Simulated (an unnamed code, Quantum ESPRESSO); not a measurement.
# Au: work function by face, part 3 of 6

Wanted: work functions of Au face by face, under two functionals.

Quantum ESPRESSO 7.5; plane-wave DFT, PBE, GBRV ultrasoft pseudopotentials; geometry and cross-check by the unnamed code with PAW datasets.

So far. Step 2 (Geometry from the unnamed code of (111)): The relaxation lowers the energy by 21 meV an atom. Held were the atoms numbered 3; the forces quoted are those on the free ones. Step 6 (Electrostatic potential of (111)): On (111) the work function under LDA lies +0.42 eV from PBE's.

### 7. Geometry from the unnamed code of (100)

Level of this step: plane-wave DFT, PBE, unnamed-code PAW (unnamed code).

Contents of input.yaml:

```yaml
crystal:
  lattice:
    - [2.8849956672, 0.0, 0.0]
    - [0.0, 2.8849956672, 0.0]
    - [0.0, 0.0, 24.16]
  atoms:
    - { symbol: Au, position: [0.0, 0.0, 0.3311258278] }
    - { symbol: Au, position: [0.5, 0.5, 0.4155629139] }
    - { symbol: Au, position: [0.0, 0.0, 0.5] }
    - { symbol: Au, position: [0.5, 0.5, 0.5844370861] }
    - { symbol: Au, position: [0.0, 0.0, 0.6688741722] }
kpoints:
  mp_grid: { grid: [10, 10, 1] }
hamiltonian:
  xc: pbe
scf:
  occupations: { method: fermi_dirac, width: 0.1 }
  convergence: { dr2_threshold: 1.0e-08 }
efield:
  axis: 3
  dipole_correction: true
  ramp_position: 0.97
  ramp_width: 0.04
relax:
  f_tol: 0.01
  constraints: [{ sites: [2] }]
output:
  write_potential: true
  write_density: true
  volumetric_format: npy
```

Run with:

```console
> dft run input.yaml --threads 4 --pin off --max-ram 8192MiB --backend cpu --events-out ev --progress --plain --runs-dir out
```

Numbers of over 12 decimals in the logs are rounded to 6 here.

Output:

```text
[...]
Crystal: 5 atoms, lattice volume = 201.089 Å³
Basis set: ecut = 420 eV, 3901 PW (Γ), exchange–correlation on 40×40×324 points (8 copies of the dense FFT grid, shifted against one another)
Bands: 57, of which v1, the nominal top of the filled ones, is band 48 counted from 1 (47 counted from 0)
Symmetry: 8 space group operations
k-points: 21 of 100
[...]
SCF iter   1: F=—  HF=-65745.711775 eV  |F-HF|=—  |Δ(HF+E_count)|=         —  Δρ=3.52e-3  dr2=4.23e-1  ethr=1.77e-3  p=-0.000 e·Å  D=-1.83e-4 V/Å  ΔV_dip=0.00 eV  dr2_dipole=5.24e-6  V_vac-E_F(+/−)=4.64/4.63 eV  ⟨swp⟩=8.0  Hψ=5054  notcnv=0  defer=18
[...]
SCF iter   8: F=-65745.693735 eV  HF=-65745.693735 eV  |F-HF|=5.91e-9  |Δ(HF+E_count)|=   5.16e-8  Δρ=1.23e-6  dr2=3.16e-9  ethr=1.05e-11  p=0.000 e·Å  D=2.33e-6 V/Å  ΔV_dip=-0.00 eV  dr2_dipole=3.41e-11  V_vac-E_F(+/−)=5.00/5.00 eV  ⟨swp⟩=10.0  Hψ=8201  notcnv=0
SCF 1 converged in 8 iterations: F = -65745.693735 eV  dr2 = 3.16e-9
[...]
relax step   1: F+E_penalty+E_count = -65745.69373548 eV  Δ(F+E_penalty+E_count) = +0.000e0 eV  max|allowed force component| = 3.183e-1 eV/Å  Δτ_max = 0.0000 Å  (8 SCF iters, accepted)
[...]
SCF iter   8: F=-65745.761835 eV  HF=-65745.761835 eV  |F-HF|=2.88e-8  |Δ(HF+E_count)|=   1.55e-7  Δρ=1.75e-6  dr2=4.12e-9  ethr=1.05e-11  p=-0.000 e·Å  D=-6.36e-6 V/Å  ΔV_dip=0.00 eV  dr2_dipole=3.14e-11  V_vac-E_F(+/−)=5.07/5.07 eV  ⟨swp⟩=8.4  Hψ=9090  notcnv=0
SCF 2 converged in 8 iterations: F = -65745.761835 eV  dr2 = 4.12e-9
relax step   2: F+E_penalty+E_count = -65745.76183485 eV  Δ(F+E_penalty+E_count) = -6.810e-2 eV  max|allowed force component| = 4.018e-2 eV/Å  Δτ_max = 0.1913 Å  (8 SCF iters, accepted)
SCF iter   1: F=—  HF=-65745.762330 eV  |F-HF|=—  |Δ(HF+E_count)|=         —  Δρ=4.57e-4  dr2=6.29e-4  ethr=5.07e-6  p=-0.000 e·Å  D=-9.08e-6 V/Å  ΔV_dip=0.00 eV  dr2_dipole=6.93e-10  V_vac-E_F(+/−)=5.06/5.06 eV  ⟨swp⟩=3.4  Hψ=2654  notcnv=0  defer=49
[...]
SCF iter   6: F=-65745.762218 eV  HF=-65745.762218 eV  |F-HF|=2.27e-9  |Δ(HF+E_count)|=   1.99e-9  Δρ=1.19e-6  dr2=9.59e-9  ethr=1.05e-11  p=-0.000 e·Å  D=-7.81e-6 V/Å  ΔV_dip=0.00 eV  dr2_dipole=3.84e-11  V_vac-E_F(+/−)=5.06/5.06 eV  ⟨swp⟩=8.6  Hψ=8739  notcnv=0
SCF 3 converged in 6 iterations: F = -65745.762218 eV  dr2 = 9.59e-9
relax step   3: F+E_penalty+E_count = -65745.76221805 eV  Δ(F+E_penalty+E_count) = -3.832e-4 eV  max|allowed force component| = 5.546e-3 eV/Å  Δτ_max = 0.0096 Å  (6 SCF iters, accepted)
NSCF: frozen V_eff on 21 k-points
[...]
SCF converged after 6 iterations
Free energy (F): -65745.762218 eV
[...]
Internal energy: -65745.699364 eV  (E = F + TS)
E sigma→0 (E₀):  -65745.730791 eV
Entropy (-TS):   -0.062854 eV (-12.571 meV/atom)
Fermi energy:    5.774169 eV
Dipole field:    D = -0.000016 V/Å  (p = -0.000018 e·Å, saw-weighted, corrected)
Work function:   Φ+ = 5.0639 eV   Φ− = 5.0636 eV
[...]
--- Forces (eV/Å), atoms counted from 1 ---
  atom   1  Au     0.00000000     0.00000000    -0.00281949
  atom   2  Au     0.00000000     0.00000000     0.00554577
  atom   3  Au    -0.00000000     0.00000000     0.00000028
  atom   4  Au     0.00000000     0.00000000    -0.00554633
  atom   5  Au    -0.00000000     0.00000000     0.00282010
  max |Σ_I F_I| component: 3.17e-7 eV/Å
--- Band table (eV; the first three rows and the last of 21) ---
  k-point 0: bands = [... 44 lower, 3.6340, 3.8929, 3.9245, 4.0064, 4.0064, 5.5581, 6.8675, 10.4739, ... 5 higher]
  k-point 1: bands = [... 44 lower, 3.7442, 3.7915, 3.8122, 4.0339, 4.1140, 5.9977, 7.4754, 10.6203, ... 5 higher]
  k-point 2: bands = [... 44 lower, 3.5377, 3.6323, 3.8915, 3.9602, 4.8215, 6.8817, 8.7751, 10.9181, ... 5 higher]
  k-point 20: bands = [... 44 lower, 4.7103, 7.9141, 7.9141, 9.6117, 9.6117, 10.8923, 10.9035, 11.3492, ... 5 higher]
--- Relaxed structure (3 steps of the walk, 3 accepted, 0 SCFs on fresh bases) ---
  F+E_penalty+E_count = -65745.76221805 eV   max|allowed force component| = 5.546e-3 eV/Å
  atoms:
    - { symbol: Au, position: [0, 0.0, 0.323579] }
    - { symbol: Au, position: [0.5, 0.5, 0.411207] }
    - { symbol: Au, position: [0.0, 0.0, 0.5] }
    - { symbol: Au, position: [0.5, 0.5, 0.588794] }
    - { symbol: Au, position: [0, 0.0, 0.676421] }
```

Elapsed: 9.8 s, on 4 threads of Intel Xeon 6975P-C (Granite Rapids), shared host; peak memory 0.68 GiB; 37 s of CPU time.

Step by step:

```
step  energy less that of the first step (eV)  largest force component (eV/Å)
   1                                   0.0000                          0.3183
   2                                  -0.0681                          0.0402
   3                                  -0.0685                          0.0055
```

The atoms that moved most (Å):

```
atom     dx     dy      dz  length
 Au5  0.000  0.000   0.182   0.182
 Au1  0.000  0.000  -0.182   0.182
 Au4  0.000  0.000   0.105   0.105
 Au2  0.000  0.000  -0.105   0.105
```

Final coordinates:

```xyz
5
Lattice="2.8850 0.0000 0.0000 0.0000 2.8850 0.0000 0.0000 0.0000 24.1600" Properties=species:S:1:pos:R:3
Au    0.0000    0.0000    7.8177
Au    1.4425    1.4425    9.9347
Au    0.0000    0.0000   12.0800
Au    1.4425    1.4425   14.2253
Au    0.0000    0.0000   16.3423
```

The relaxation lowers the energy by 14 meV an atom. Held were the atoms numbered 3; the forces quoted are those on the free ones.

Numbers from this step:

| Item | Value |
| --- | --- |
| free energy | -65745.7622 eV |
| energy at zero smearing | -65745.7308 eV |
| smearing term TS | 0.06285 eV |
| Fermi energy | 5.774 eV |
| symmetry operations | 8 |
| work function of the upper face | 5.064 eV |
| work function of the lower face | 5.064 eV |
| dipole along the normal | -1.79e-5 e·Å |

### 8. Ground state of (100), PBE

Level of this step: plane-wave DFT, PBE, GBRV ultrasoft pseudopotentials (Quantum ESPRESSO 7.5).

Contents of 100.pbe.in:

```
&control
  prefix = '100.pbe'
  outdir = './out'
  pseudo_dir = './pseudo'
  calculation = 'scf'
  tprnfor = .true.
/
&system
  ibrav = 0
  nat = 5
  ntyp = 1
  ecutwfc = 40
  ecutrho = 200
  occupations = 'smearing'
  smearing = 'mv'
  degauss = 0.02
/
&electrons
  conv_thr = 1e-07
  mixing_beta = 0.4
  electron_maxstep = 120
  mixing_mode = 'local-TF'
/
ATOMIC_SPECIES
  Au  196.9666  au_pbe_v1.uspp.F.UPF
CELL_PARAMETERS angstrom
  2.88499566720000 0.00000000000000 0.00000000000000
  0.00000000000000 2.88499566720000 0.00000000000000
  0.00000000000000 0.00000000000000 24.16000000000000
ATOMIC_POSITIONS crystal
  Au  0.000000000000 0.000000000000 0.323579446951
  Au  0.500000000000 0.500000000000 0.411206501750
  Au  0.000000000000 0.000000000000 0.500000000000
  Au  0.500000000000 0.500000000000 0.588793504143
  Au  -0.000000000000 0.000000000000 0.676420559518
K_POINTS automatic
  10 10 1 0 0 0
```

Run with:

```console
> OMP_NUM_THREADS=1 mpirun -n 4 pw.x -nk 4 -in 100.pbe.in > 100.pbe.out
```

Output:

```text
[banner, memory and clock lines left out]
Program PWSCF v.7.5 starts
[citation notice left out]

[...]
Message from routine setup:
[...]
bravais-lattice index     =            0
     lattice parameter (alat)  =       5.4519  a.u.
     unit-cell volume          =    1357.0125 (a.u.)^3
     number of atoms/cell      =            5
     number of atomic types    =            1
     number of electrons       =        55.00
     number of Kohn-Sham states=           34
     kinetic-energy cutoff     =      40.0000  Ry
     charge density cutoff     =     200.0000  Ry
     scf convergence threshold =      1.0E-07
     mixing beta               =       0.4000
     number of iterations used =            8  local-TF  mixing
     Exchange-correlation= SLA  PW   PBE  PBE
                           (   1   4   3   4   0   0   0)

[...]
PseudoPot. # 1 for Au read from file:
     ./pseudo/au_pbe_v1.uspp.F.UPF
     Pseudo is Ultrasoft + core correction, Zval = 11.0
     Generated by new atomic code, or converted to UPF format
     Using radial grid of  985 points,  7 beta functions with:
                l(1) =   0
                l(2) =   0
                l(3) =   1
                l(4) =   1
                l(5) =   2
                l(6) =   2
                l(7) =   3
     Q(r) pseudized with  6 coefficients,  rinner =    1.900   1.900   1.900
                                                       1.900   1.900   1.900
                                                       1.900

     atomic species   valence    mass     pseudopotential
     Au               11.00   196.96660     Au( 1.00)

     16 Sym. Ops., with inversion, found

[...]
number of k points=    21  Marzari-Vanderbilt smearing, width (Ry)=  0.0200
[...]
Dense  grid:    64925 G-vectors     FFT dimensions: (  25,  25, 216)

     Smooth grid:    46235 G-vectors     FFT dimensions: (  24,  24, 192)

     Check: negative core charge=   -0.000006

     Initial potential from superposition of free atoms

     starting charge      54.9994, renormalised to      55.0000

     negative rho (up, down):  4.974E-05 0.000E+00
     Starting wfcs are   45 randomized atomic wfcs

     Self-consistent Calculation

     iteration #  1     ecut=    40.00 Ry     beta= 0.40
     Davidson diagonalization with overlap
     ethr =  1.00E-02,  avg # of iterations =  3.9

     Threshold (ethr) on eigenvalues was too large:
     Diagonalizing with lowered threshold

     Davidson diagonalization with overlap
     ethr =  5.73E-04,  avg # of iterations =  2.0

     negative rho (up, down):  2.037E-03 0.000E+00

     total energy              =    -574.88799440 Ry
     estimated scf accuracy    <       0.34458265 Ry

     iteration #  2     ecut=    40.00 Ry     beta= 0.40
[...]
negative rho (up, down):  5.405E-03 0.000E+00

[...]
total energy              =    -574.85160773 Ry
     estimated scf accuracy    <       0.11173414 Ry

     iteration #  3     ecut=    40.00 Ry     beta= 0.40
[...]
negative rho (up, down):  5.237E-03 0.000E+00

[...]
total energy              =    -574.87402865 Ry
     estimated scf accuracy    <       0.00229307 Ry

     iteration #  4     ecut=    40.00 Ry     beta= 0.40
[...]
negative rho (up, down):  5.228E-03 0.000E+00

[...]
total energy              =    -574.87442523 Ry
     estimated scf accuracy    <       0.00091425 Ry

     iteration #  5     ecut=    40.00 Ry     beta= 0.40
[...]
negative rho (up, down):  4.942E-03 0.000E+00

[...]
total energy              =    -574.87448248 Ry
     estimated scf accuracy    <       0.00032453 Ry

     iteration #  6     ecut=    40.00 Ry     beta= 0.40
[...]
negative rho (up, down):  3.916E-03 0.000E+00

[...]
total energy              =    -574.87447040 Ry
     estimated scf accuracy    <       0.00020227 Ry

[...]
iteration # 10     ecut=    40.00 Ry     beta= 0.40
[...]
negative rho (up, down):  1.765E-04 0.000E+00

[...]
total energy              =    -574.87443373 Ry
     estimated scf accuracy    <       0.00000405 Ry

     iteration # 11     ecut=    40.00 Ry     beta= 0.40
[...]
negative rho (up, down):  1.579E-04 0.000E+00

[...]
total energy              =    -574.87443444 Ry
     estimated scf accuracy    <       0.00000552 Ry

     iteration # 12     ecut=    40.00 Ry     beta= 0.40
[...]
negative rho (up, down):  1.031E-04 0.000E+00

[...]
total energy              =    -574.87443244 Ry
     estimated scf accuracy    <       0.00000369 Ry

     iteration # 13     ecut=    40.00 Ry     beta= 0.40
[...]
negative rho (up, down):  7.705E-05 0.000E+00

[...]
End of self-consistent calculation

          k = 0.0000 0.0000 0.0000 (  5835 PWs)   bands (ev):

    -5.4129  -4.4122  -3.2272  -2.7945  -2.6571  -2.6095  -2.2745  -1.7548
    -1.2711  -1.1094  -0.5231  -0.5231  -0.1114   0.0068   0.0068   0.0678
     0.3489   0.7478   0.7478   0.8294   1.0709   1.1032   1.3746   1.4879
     1.4879   1.7310   1.7636   1.8573   1.8573   3.4255   4.7363   7.7163
     8.3102   8.8823

          k = 0.0000 0.1000 0.0000 (  5861 PWs)   bands (ev):

    -5.1909  -4.2136  -3.0623  -2.6500  -2.5166  -2.4600  -2.1408  -1.6526
    -1.1884  -1.0028  -0.6095  -0.4786  -0.4619  -0.0634  -0.0191   0.2992
     0.3473   0.4144   0.5719   0.7704   1.1091   1.1404   1.1903   1.2919
     1.5878   1.6329   1.6605   1.8814   1.9743   3.8622   5.3387   7.8879
     8.5003   8.9944

[...]
the Fermi energy is     3.6649 ev

!    total energy              =    -574.87443347 Ry
     estimated scf accuracy    <       0.00000005 Ry
     smearing contrib. (-TS)   =      -0.00186474 Ry
     internal energy E=F+TS    =    -574.87256874 Ry

     The total energy is F=E-TS. E is the sum of the following terms:
     one-electron contribution =   -3042.60499793 Ry
     hartree contribution      =    1566.68141465 Ry
     xc contribution           =    -311.05565423 Ry
     ewald contribution        =    1212.10666878 Ry

     convergence has been achieved in  13 iterations

     negative rho (up, down):  7.705E-05 0.000E+00

     Forces acting on atoms (cartesian axes, Ry/au):

     atom    1 type  1   force =     0.00000000    0.00000000    0.00149976
     atom    2 type  1   force =     0.00000000    0.00000000    0.00018045
     atom    3 type  1   force =     0.00000000    0.00000000    0.00000000
     atom    4 type  1   force =     0.00000000    0.00000000   -0.00018045
     atom    5 type  1   force =     0.00000000    0.00000000   -0.00149976

     Total force =     0.002136     Total SCF correction =     0.000439
     SCF correction compared to forces is large: reduce conv_thr to get better values

[...]
```

Numbers from this step:

| Property | Result |
| --- | --- |
| free energy | -7821.5651 eV |
| Fermi energy | 3.665 eV |

### 9. Potential by pp.x of (100)

Contents of 100.pbe.pot.in:

```
&inputpp
  prefix = '100.pbe'
  outdir = './out'
  filplot = '100.pbe.pot.dat'
  plot_num = 11
/
```

Run with:

```console
> OMP_NUM_THREADS=1 mpirun -n 4 pp.x -in 100.pbe.pot.in > 100.pbe.pot.out
```

Output:

```text
[banner, memory and clock lines left out]
Program POST-PROC v.7.5 starts
[citation notice left out]

[...]
./out/100.pbe.save/

[...]
negative rho (up, down):  7.705E-05 0.000E+00

     Calling punch_plot, plot_num =  11
     Writing data to file  100.pbe.pot.dat
     Message from routine chdens:
     namelist plot not found or invalid, exiting
```

This step gave:

* work function of the upper face: 5.048 eV
* slope of the potential above: 1.69e-4 eV/Å
* upper vacuum line continued to the top atoms, over the Fermi level: 5.047 eV
* work function of the lower face: 5.048 eV
* slope of the potential below: -1.15e-4 eV/Å
* lower vacuum line continued to the bottom atoms, over the Fermi level: 5.047 eV

The potential energy, planar mean oscillates, so the rows of the table below give means over windows of 1.06 Å about each position, cut where the curve ends. Its maxima inside the range that stand out by 2 % of the span (Å: eV): 7.8: -0.880, 8.8: -0.624, 10.0: -1.29, 11.0: -0.581, 12.1: -1.26, 13.2: -0.581, 14.2: -1.29, 15.3: -0.624, 16.3: -0.880. Its minima: 7.4: -1.52, 8.3: -1.81, 9.5: -2.15, 10.4: -2.13, 11.6: -2.13, 12.5: -2.13, 13.8: -2.13, 14.7: -2.15, 15.9: -1.81, 16.8: -1.52.

Electrostatic potential energy of an electron; zero at the Fermi level. Table of potential energy, planar mean by z; means over each step:

z (Å), potential energy, planar mean (eV) and a bar from the least value:
```
     0.53       5.05 ##############################
     1.59       5.05 ##############################
     2.65       5.05 ##############################
     3.71       5.05 ##############################
     4.77       5.03 ##############################
     5.83       4.74 #############################
     6.89       1.11 #############
     7.95      -1.34 ##
     9.01      -1.30 ##
    10.07      -1.74 
    11.13      -1.27 ##
    12.19      -1.72 
    13.25      -1.27 ##
    14.31      -1.76 
    15.37      -1.22 ##
    16.43      -1.26 ##
    17.49       2.29 ##################
    18.55       4.88 #############################
    19.61       5.04 ##############################
    20.67       5.05 ##############################
    21.73       5.05 ##############################
    22.79       5.05 ##############################
    23.85       5.05 ##############################
```

### 10. Self-consistent run of (100), LDA

Level of this step: plane-wave DFT, LDA, GBRV ultrasoft pseudopotentials (Quantum ESPRESSO 7.5).

100.lda.in is the input of step 8 with these lines changed:

```diff
@@ -1,3 +1,3 @@
 &control
-  prefix = '100.pbe'
+  prefix = '100.lda'
   outdir = './out'
@@ -24,3 +24,3 @@
 ATOMIC_SPECIES
-  Au  196.9666  au_pbe_v1.uspp.F.UPF
+  Au  196.9666  au_lda_v1.uspp.F.UPF
 CELL_PARAMETERS angstrom
```

Run with:

```console
> OMP_NUM_THREADS=1 mpirun -n 4 pw.x -nk 4 -in 100.lda.in > 100.lda.out
```

Output:

```text
[banner, memory and clock lines left out]
Program PWSCF v.7.5 starts
[...]
Message from routine setup:
[...]
number of electrons       =        55.00
     number of Kohn-Sham states=           34
     kinetic-energy cutoff     =      40.0000  Ry
     charge density cutoff     =     200.0000  Ry
[...]
number of k points=    21  Marzari-Vanderbilt smearing, width (Ry)=  0.0200
[...]
Dense  grid:    64925 G-vectors     FFT dimensions: (  25,  25, 216)
[...]
negative rho (up, down):  5.019E-05 0.000E+00
     Starting wfcs are   45 randomized atomic wfcs
[...]
negative rho (up, down):  2.435E-03 0.000E+00
[...]
estimated scf accuracy    <       0.41312923 Ry
[...]
negative rho (up, down):  6.430E-03 0.000E+00
[...]
estimated scf accuracy    <       0.12531127 Ry
[...]
negative rho (up, down):  6.245E-03 0.000E+00
[...]
estimated scf accuracy    <       0.00248688 Ry
[...]
negative rho (up, down):  6.368E-03 0.000E+00
[...]
estimated scf accuracy    <       0.00106230 Ry
[...]
negative rho (up, down):  6.053E-03 0.000E+00
[...]
estimated scf accuracy    <       0.00043168 Ry
[...]
negative rho (up, down):  4.605E-03 0.000E+00
[...]
estimated scf accuracy    <       0.00027823 Ry
[...]
negative rho (up, down):  2.886E-03 0.000E+00
[...]
estimated scf accuracy    <       0.00006718 Ry
[...]
negative rho (up, down):  2.352E-03 0.000E+00
[...]
estimated scf accuracy    <       0.00028851 Ry
[...]
negative rho (up, down):  5.321E-04 0.000E+00
[...]
estimated scf accuracy    <       0.00011561 Ry
[...]
negative rho (up, down):  2.609E-04 0.000E+00
[...]
estimated scf accuracy    <       0.00000409 Ry
[...]
negative rho (up, down):  1.487E-04 0.000E+00
[...]
estimated scf accuracy    <       0.00000683 Ry
[...]
negative rho (up, down):  1.139E-04 0.000E+00
[...]
estimated scf accuracy    <       0.00000215 Ry
[...]
negative rho (up, down):  8.170E-05 0.000E+00
[...]
the Fermi energy is     3.2443 ev
!    total energy              =    -574.46042787 Ry
     estimated scf accuracy    <       0.00000004 Ry
     smearing contrib. (-TS)   =      -0.00178503 Ry
     internal energy E=F+TS    =    -574.45864284 Ry
[...]
one-electron contribution =   -3042.57334990 Ry
     hartree contribution      =    1566.16610337 Ry
     xc contribution           =    -310.15806508 Ry
     ewald contribution        =    1212.10666878 Ry
     convergence has been achieved in  13 iterations
     negative rho (up, down):  8.170E-05 0.000E+00
[...]
Total force =     0.037670     Total SCF correction =     0.000600
[...]
```

This step gave:

- free energy: -7815.9323 eV
- Fermi energy: 3.244 eV

### 11. Potential by pp.x of (100)

Contents of 100.lda.pot.in:

```
&inputpp
  prefix = '100.lda'
  outdir = './out'
  filplot = '100.lda.pot.dat'
  plot_num = 11
/
```

Run with:

```console
> OMP_NUM_THREADS=1 mpirun -n 4 pp.x -in 100.lda.pot.in > 100.lda.pot.out
```

Read from the output:

```
work function of the upper face                                       : 5.472 eV
slope of the potential above                                          : 1.02e-4 eV/Å
upper vacuum line continued to the top atoms, over the Fermi level    : 5.471 eV
work function of the lower face                                       : 5.472 eV
slope of the potential below                                          : -7.18e-5 eV/Å
lower vacuum line continued to the bottom atoms, over the Fermi level : 5.471 eV
```

On (100) the work function under LDA lies +0.42 eV from PBE's.

[end of part 3 of 6]

[Logs are printed without paths, hosts, clocks, repeated set-up lines and the standing remarks that a program may print on its own settings, such as how far it seeks lower states.]

[Hosts, paths, dates, database ids (printed as entryN), source tags and the programs' standing remarks are cut or masked in the printed files.]

[Maps of the electrostatic potential energy from the unnamed code leave out the sawtooth potential of an applied field or a dipole correction, so their vacuum need not be flat; planar profiles and work functions include it.]
